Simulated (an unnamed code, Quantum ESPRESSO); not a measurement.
# STM maps of 1T-HfTe2, 1 layer, part 3 of 5

Aim: filled- and empty-state images of 1T-HfTe2, 1 layer in the Tersoff-Hamann picture.

Quantum ESPRESSO 7.5; plane-wave DFT, LDA, GBRV ultrasoft pseudopotentials; geometry and cross-check by the unnamed code with PAW datasets.

So far. Step 2 (Geometry from the unnamed code): The relaxation lowers the energy by 41 meV an atom. Step 4 (Electrostatic potential): The vacuum is flat to 0.1 meV/Å, so its level is well defined. Inside the slab the curve depends on the local part of the pseudopotentials; only the vacuum level has a meaning of its own.

## 5. Non-self-consistent run on a denser mesh

An energy window needs more k-points and empty bands than the ground state, and tightly converged tails in the vacuum.

Input file nscf.in:

```
&control
  prefix = 'nscf'
  outdir = './out'
  pseudo_dir = './pseudo'
  calculation = 'nscf'
/
&system
  ibrav = 0
  nat = 3
  ntyp = 2
  ecutwfc = 40
  ecutrho = 200
  occupations = 'smearing'
  smearing = 'gaussian'
  degauss = 0.01
  nbnd = 19
/
&electrons
  conv_thr = 1e-09
  mixing_beta = 0.4
  electron_maxstep = 120
  mixing_mode = 'local-TF'
  diago_full_acc = .true.
/
ATOMIC_SPECIES
  Te  127.6000  te_lda_v1.uspp.F.UPF
  Hf  178.4900  hf_lda_v1.uspp.F.UPF
CELL_PARAMETERS angstrom
  3.96999999998602 0.00000000000000 0.00000000000000
  -1.98499999999301 3.43812085301211 0.00000000000000
  0.00000000000000 0.00000000000000 19.79314732990000
ATOMIC_POSITIONS crystal
  Te  0.666666666667 0.333333333333 0.410368856655
  Hf  0.000000000000 0.000000000000 0.500000000000
  Te  0.333333333333 0.666666666667 0.589631143345
K_POINTS automatic
  18 18 1 0 0 0
```

Launch:

```sh
$ cp -r out/scf.save out/nscf.save
$ cp out/scf.xml out/nscf.xml
$ OMP_NUM_THREADS=1 mpirun -n 4 pw.x -nk 1 -in nscf.in > nscf.out
```

Log:

```text
[banner, memory and clock lines left out]
Program PWSCF v.7.5 starts
[citation notice left out]

[...]
Message from routine setup:
[...]
bravais-lattice index     =            0
     lattice parameter (alat)  =       7.5022  a.u.
     unit-cell volume          =    1823.1529 (a.u.)^3
     number of atoms/cell      =            3
     number of atomic types    =            2
     number of electrons       =        24.00
     number of Kohn-Sham states=           19
     kinetic-energy cutoff     =      40.0000  Ry
     charge density cutoff     =     200.0000  Ry
     Exchange-correlation= SLA  PZ   NOGX NOGC
                           (   1   1   0   0   0   0   0)

[...]
PseudoPot. # 1 for Te read from file:
     ./pseudo/te_lda_v1.uspp.F.UPF
     Pseudo is Ultrasoft + core correction, Zval =  6.0
     Generated by new atomic code, or converted to UPF format
     Using radial grid of  891 points,  5 beta functions with:
                l(1) =   0
                l(2) =   0
                l(3) =   1
                l(4) =   1
                l(5) =   2
     Q(r) pseudized with  6 coefficients,  rinner =    1.800   1.800   1.800
                                                       1.800   1.800

     PseudoPot. # 2 for Hf read from file:
     ./pseudo/hf_lda_v1.uspp.F.UPF
     Pseudo is Ultrasoft + core correction, Zval = 12.0
     Generated by new atomic code, or converted to UPF format
     Using radial grid of  921 points,  8 beta functions with:
                l(1) =   0
                l(2) =   0
                l(3) =   0
                l(4) =   1
                l(5) =   1
                l(6) =   2
                l(7) =   2
                l(8) =   3
     Q(r) pseudized with  6 coefficients,  rinner =    1.200   1.200   1.200
                                                       1.200   1.200   1.200
                                                       1.200

     atomic species   valence    mass     pseudopotential
     Te                6.00   127.60000     Te( 1.00)
     Hf               12.00   178.49000     Hf( 1.00)

     12 Sym. Ops., with inversion, found

[...]
number of k points=    37  Gaussian smearing, width (Ry)=  0.0100
[...]
Dense  grid:    86941 G-vectors     FFT dimensions: (  36,  36, 180)

     Smooth grid:    62143 G-vectors     FFT dimensions: (  32,  32, 160)

     Check: negative core charge=   -0.000010

     The potential is recalculated from file :
     ./out/nscf.save/charge-density

     negative rho (up, down):  1.110E-01 0.000E+00
     Starting wfcs are   21 randomized atomic wfcs

     Band Structure Calculation
     Davidson diagonalization with overlap
     c_bands:  1 eigenvalues not converged
     c_bands:  1 eigenvalues not converged

     ethr =  4.17E-12,  avg # of iterations = 66.6

     End of band structure calculation

          k = 0.0000 0.0000 0.0000 (  7773 PWs)   bands (ev):

   -63.6825 -32.2726 -32.2726 -32.2686 -12.7266 -11.7663  -5.2205  -2.7783
    -2.7783  -2.1799  -0.4145  -0.4145   0.1312   0.1312   0.1994   2.9069
     3.3371   3.3371   3.5964

          k = 0.0000 0.0642 0.0000 (  7821 PWs)   bands (ev):

   -63.6824 -32.2748 -32.2731 -32.2683 -12.6956 -11.7553  -5.1831  -2.9508
    -2.7682  -2.0468  -0.8574  -0.6241   0.1329   0.3409   0.4361   3.0020
     3.0578   3.2993   3.6559

[...]
the Fermi energy is    -0.7517 ev
     (compare with:    -0.7731 eV, computed in scf)

[...]
```

Numbers from this step:

| Quantity | Value |
| --- | --- |
| Fermi energy | -0.7517 eV |

## 6. States from -1 to 0 eV

plot_num = 10 sums |ψ|² between emin and emax. In the Tersoff-Hamann picture the current is taken as proportional to this sum, best at low bias; filled states show at negative sample bias.

Input file ildos0.in:

```
&inputpp
  prefix = 'nscf'
  outdir = './out'
  filplot = 'ildos0.dat'
  plot_num = 10
  emin = -1.7517
  emax = -0.7517
/
```

Launch:

```sh
$ OMP_NUM_THREADS=1 mpirun -n 4 pp.x -in ildos0.in > ildos0.out
```

Log:

```text
[banner, memory and clock lines left out]
Program POST-PROC v.7.5 starts

          URL

     ./out/nscf.save/

     IMPORTANT: XC functional enforced from input :
     Exchange-correlation= PZ
                           (   1   1   0   0   0   0   0)
     Any further DFT definition will be discarded
     Please, verify this is what you really want

     Check: negative core charge=   -0.000010

     negative rho (up, down):  1.110E-01 0.000E+00

     Calling punch_plot, plot_num =  10
     Writing data to file  ildos0.dat
     Message from routine chdens:
     namelist plot not found or invalid, exiting
```

Read from the output:

| Quantity | Value |
| --- | --- |
| corrugation, -1 to 0 eV, current set at 3.5 Å | 0.4922 Å |
| decay constant κ of the states from -1 to 0 eV (the density falls as exp(−2κz)) | 1.251 Å⁻¹ |

Window -1 to 0 eV. The planar mean of the window's density by height over the top atom:

```
height over the top atom (Å)  planar mean of the window's density (e/Å³)
                        1.50                                     0.00137
                        1.70                                      8.4e-4
                        1.90                                      5.1e-4
                        2.10                                      3.0e-4
                        2.30                                      1.8e-4
                        2.50                                      1.1e-4
                        2.70                                      6.7e-5
                        2.90                                      4.0e-5
                        3.10                                      2.4e-5
                        3.30                                      1.5e-5
                        3.50                                      8.9e-6
                        3.70                                      5.4e-6
                        3.90                                      3.3e-6
                        4.10                                      2.0e-6
                        4.30                                      1.3e-6
                        4.50                                      7.8e-7
                        4.70                                      4.8e-7
                        4.90                                      2.9e-7
```

Density over a1 and a2. Window -1 to 0 eV about the Fermi level; constant height, 2.5 Å over the top atom.

Ten even steps from '_' (0.32 × 1e-4 e/Å³) to '@' (2.78 × 1e-4 e/Å³), each cell a mean:
```
__________......::::------======++++++========----::::......____________
________....::::----====++++++********++++++====----::::....____________
____......::----====++++****########******++++==----::::....____________
__....::::--====++****####%%%%%%%%######**++++==----::::....____________
....::----==++++**####%%%%%%@@@@%%%%####****++==----::......__________..
::::----==++**####%%%%@@@@@@@@@@@@%%%%##**++++==--::::......________....
::--====++**####%%@@@@@@@@@@@@@@@@%%####**++==----::::......____......::
----==++**####%%@@@@@@@@@@@@@@@@%%####**++====--::::................::::
--==++++**##%%%%@@@@@@@@@@@@%%%%####**++====--::::................::::--
====++****##%%%%%%@@@@@@%%%%%%##****++====--::::..................::::--
====++****######%%%%%%%%####****++++==----::::........____........::----
====++++******########******++++==----::::........________......::::----
--====++++++++******++++++====----::::::........__________......::::::--
----====================------::::::........______________........::::--
::----------------------::::::::........__________________........::::::
::::::::::::::::::::::::..............____________________............::
..................................________________________..............
........................................................................
________________________....................................____________
______________________..........::::::::::::::::............____________
__________________........::::::::::------::::::::::........____________
______________......::::::----------------------::::::......____________
```
Columns: a1 from 0 to 0.972; rows upwards: a2 from 0 to 0.972.

Density over a1 and a2. Window -1 to 0 eV about the Fermi level; constant height, 3.5 Å over the top atom.

Ten even steps from '0' (0.49 × 1e-5 e/Å³) to '9' (1.56 × 1e-5 e/Å³), each cell a mean:
```
000001122334455555555554433211100000
000112233445556666665554433221100000
001122344566677777776655433221100000
112334456677788988776655433211100000
123345567788999998877655433211111111
233456678899999999876655433211111112
344567788999999998776654432211111122
445567889999999988776544332221122223
445678989999999987655433322211122233
455678889999988876554432221121122234
556677788888777665543322211111122334
455667777777665544433322221122223334
445566666666554443332221111111223334
444455555554443332222112111111222233
333444444433333222121111111121122233
333333333332222221112111111111122222
222222222222221221111111121121122222
111111111111211211122222211111111111
000000001111221222222222222212111100
000000001111222222333322222221111000
000000001112233333343333322211100000
000000111223343444444434333211100000
```
Columns: a1 from 0 to 0.972; rows upwards: a2 from 0 to 0.972.

Tip height over the top atom over a1 and a2. Window -1 to 0 eV about the Fermi level; constant current, set by the mean density at 3.5 Å.

Ten even steps from '0' (3.22 Å) to '9' (3.71 Å), each cell a mean:
```
000122344556667777777766554433210000
011233455666778887887766655433211000
122345566777888888887776655433221001
233456677788899898888777655433221112
344566778889999999888777655433222223
455677788999999999888776654433222233
566678899999999999988766554433233344
667788899999999998887766544333333445
677888899999999988887665544333334455
677888899999998887776655433333334556
777888898899888877765544433333344556
677788888888887766655443333333344556
677777777777777665554333232233344556
666677777666665554443332232233344555
555666666555555444333222232233334455
444555555444444333332322233333334444
443344444433333333333333233333333333
333333333333333333333333333333333233
221122222222333334444444433333222222
100011112223344444455544444333222111
000000122334445555565555544433221000
000011233445566666766665554433221000
```
Columns: a1 from 0 to 0.972; rows upwards: a2 from 0 to 0.972.

Density of the states in the window in the ca plane at fractional y = 0.000, with atoms of Hf within 0.2 Å of it.

Ten steps, logarithmic in the rise over the least value, from '0' (0.00 × 1e-2 Å⁻³) to '9' (2.06 × 1e-2 Å⁻³), each cell a mean:
```
00000000000000011245678999987654211000000000
00000000000000113456789999998765431100000000
00000000000000124578898877889887542100000000
00000000000001235689998766789998653210000000
00000000000001245789998766789998754210000000
00000000000001235789998766789998753210000000
00000000000001134678998876789987643110000000
00000000000000123567888888888876532100000000
00000000000000012346789999998764321000000000
00000000000000001235678977987653210000000000
```
Columns run along c (16.0 Å, from fractional 0.05 to 0.86 of the cell), rows up along a (4.0 Å). Atoms in or near the plane, at fractional coordinates: Hf at (0.50, 0.00).

Shared out to the nearest atoms, the density of the states in the window has 73 % on Te; its largest share on one atom is 37 % (Te1), and it takes 3 of the 3 atoms to pass 80 %.

## 7. States from 0 to 1 eV

Input file ildos1.in:

```
&inputpp
  prefix = 'nscf'
  outdir = './out'
  filplot = 'ildos1.dat'
  plot_num = 10
  emin = -0.7517
  emax = 0.2483
/
```

Launch:

```sh
$ OMP_NUM_THREADS=1 mpirun -n 4 pp.x -in ildos1.in > ildos1.out
```

This step gave:

| Property | Result |
| --- | --- |
| corrugation, 0 to 1 eV, current set at 2.5 Å | 1.287 Å |
| corrugation, 0 to 1 eV, current set at 3.5 Å | 0.5751 Å |
| decay constant κ of the states from 0 to 1 eV (the density falls as exp(−2κz)) | 1.099 Å⁻¹ |

Window 0 to 1 eV. Planar mean of the window's density against height over the top atom:

```
height over the top atom (Å)  planar mean of the window's density (e/Å³)
                        1.50                                     0.00272
                        1.70                                     0.00185
                        1.90                                     0.00123
                        2.10                                      8.1e-4
                        2.30                                      5.3e-4
                        2.50                                      3.4e-4
                        2.70                                      2.2e-4
                        2.90                                      1.4e-4
                        3.10                                      9.1e-5
                        3.30                                      5.8e-5
                        3.50                                      3.8e-5
                        3.70                                      2.4e-5
                        3.90                                      1.6e-5
                        4.10                                      1.0e-5
                        4.30                                      6.8e-6
                        4.50                                      4.5e-6
                        4.70                                      3.0e-6
                        4.90                                      1.9e-6
```

Density over a1 and a2. Window 0 to 1 eV about the Fermi level; constant height, 2.5 Å over the top atom.

Ten even steps from '0' (1.00 × 1e-4 e/Å³) to '9' (8.59 × 1e-4 e/Å³), each cell a mean:
```
000000111223344444444433322111000000
000011122334455555555443322111000000
000112233445666776665544322111000000
011123345566778877766544322111000000
112234456678888888776544322111000000
122345567889999998766543322111000111
233456678999999988765543222111111112
334556788999999987665433221111111122
344567788999998876654332211111111223
345567788888887765543322211111112223
445566777877776654433222111111112233
345556666666655443332221111111122233
344455555555444333222111111111122233
333444444444333222211111111111122223
223333333332222221111111111111112222
222222222222211111111111111111111112
111111111111111111111111111111111111
100000010111111111111111111111111110
000000000001111111122221111111100000
000000000011111222222222211111000000
000000000111122223333322221111000000
000000001112223333333333222111000000
```
Columns: a1 from 0 to 0.972; rows upwards: a2 from 0 to 0.972.

Tip height over the top atom over a1 and a2. Window 0 to 1 eV about the Fermi level; constant current, set by the mean density at 2.5 Å.

Ten even steps from '_' (1.57 Å) to '@' (2.85 Å), each cell a mean:
```
____....::--==++++****######%%%%%%%%%%%%%%%%######****++++==--::..______
__..::--==++++****####%%%%%%%%%%%%%%%%%%%%%%%%####****++++==--::..______
::----==++****####%%%%%%%%@@@@@@@@@@@@%%%%%%%%######**++++==--::........
--==++****####%%%%%%@@@@@@@@@@@@@@@@@@@@%%%%%%######**++++==--::::::::::
==++****####%%%%%%@@@@@@@@@@@@@@@@@@@@@@%%%%%%####****++++==----::----==
++**####%%%%%%@@@@@@@@@@@@@@@@@@@@@@@@@@%%%%%%####****++====------====++
**####%%%%%%@@@@@@@@@@@@@@@@@@@@@@@@@@@@%%%%%%####****++==========++++**
####%%%%%%@@@@@@@@@@@@@@@@@@@@@@@@@@@@%%%%%%####****++++========++++****
##%%%%%%@@@@@@@@@@@@@@@@@@@@@@@@@@@@%%%%%%####****++++++====++++++****##
##%%%%%%@@@@@@@@@@@@@@@@@@@@@@@@@@%%%%%%####******++++++++++++++****####
##%%%%%%@@@@@@@@@@@@@@@@@@@@@@%%%%%%%%####******++++++++++++++++****####
##%%%%%%%%%%@@@@@@@@@@@@%%%%%%%%%%######******++++++++++++++++******####
####%%%%%%%%%%%%%%%%%%%%%%%%########******++++++++++++++++++++******####
########%%%%%%%%%%%%############******++++++++++======++++++++********##
**####################************++++++++++==========++++++++++********
**************************++++++++++++++++++======++++++++++++++++++++**
++++++++++++++++++++++++++++++++++++++++++++++++++++++++++++++++++++++++
==============================++++++++++++++++++++++++++================
::::::::::::::--------======++++++++++********++++++++++======--------::
............::::----====++++++********************++++++====----::::....
__________..::----====++++******##############******++++====--::::..____
________..::--====++++****######################******++====--::..______
```
Columns: a1 from 0 to 0.972; rows upwards: a2 from 0 to 0.972.

Density over a1 and a2. Window 0 to 1 eV about the Fermi level; constant height, 3.5 Å over the top atom.

Ten even steps from '_' (1.77 × 1e-5 e/Å³) to '@' (6.38 × 1e-5 e/Å³), each cell a mean:
```
______......::::::----==++++++++++****++++++++++==----::::::......______
____......::----======++++++****####****++++++++====----::........______
__....::::----==++++**##**####%%%%######******++++==----::....____....__
..::::----====++++****####%%%%@@%%%%##******++++====----::::............
::::--====++++**######%%%%%%@@%%%%%%%%####**++++++==--::::::............
------==++******%%%%@@@@@@@@@@@@@@@@%%##******++==------::::::..::::::::
======++**##**##%%@@@@@@@@@@@@@@@@%%##**##**++====----::::::::::--::::--
==++++++######%%@@@@@@@@@@@@@@@@%%%%####**++++====--------::::--------==
==++++**##%%%%%%@@@@@@@@@@@@%%%%%%##****++++====------::::::::------====
++++**####%%%%%%%%@@@@@@%%%%%%%%####**++++====------::::--::::------====
++****##########%%%%%%%%######********++====------::::----::::------==++
++++++****##****####********++++++++++++====------------------======++++
==++++++****************++++++==============----------------============
==++++++++++++++++++++==++++====----------------::::----------------====
====--==============--======--------::------::::::::--------::--------==
--------------==------------------::----------------------::::----------
::::::::::::::::::::::::----::::--------------------------::::----::::::
............::::..::::::--::::::::::::------------::::::::::::::::::::..
__........__......::::::----::----------====------------::--::..::......
______..__........::::::--------------======--------------::::........__
__________........::::::----==========++==========----::::::........____
____________..::..::----==========++++++++========------::::..____..____
```
Columns: a1 from 0 to 0.972; rows upwards: a2 from 0 to 0.972.

Tip height over the top atom over a1 and a2. Window 0 to 1 eV about the Fermi level; constant current, set by the mean density at 3.5 Å.

Ten even steps from '0' (3.15 Å) to '9' (3.72 Å), each cell a mean:
```
001113344556677877777776654443211000
011233445666778888887666654433211000
222345566677888888888776655533221110
133456677788899998888777654442121112
344567778888999998888777654443222233
455667788889999988888776655443333334
566678898999999988988766655433333445
677788899999999998887776655433334556
778888899999999988887776555544455566
777888899889999888777665555544555557
777888898889888877776555444544455566
778888888888888877666555444444556666
777677777777777766556555444455565667
666667777666666655555555445555555566
665666666656665554444444444444445556
554455544555555554444445444444555555
444344344444444545544455444554444444
233333323333334454445555444544433333
211113222233334544555655445443333232
111110122233445555566555555433322210
000011123334555666666666655433321110
000012214445666777776776655442131000
```
Columns: a1 from 0 to 0.972; rows upwards: a2 from 0 to 0.972.

(Part 3 of 5 ends here.)

[Logs are printed without paths, hosts, clocks, repeated set-up lines and the standing remarks that a program may print on its own settings, such as how far it seeks lower states.]

[Hosts, paths, dates, database ids (printed as entryN), source tags and the programs' standing remarks are cut or masked in the printed files.]

[Maps of the electrostatic potential energy from the unnamed code leave out the sawtooth potential of an applied field or a dipole correction, so their vacuum need not be flat; planar profiles and work functions include it.]
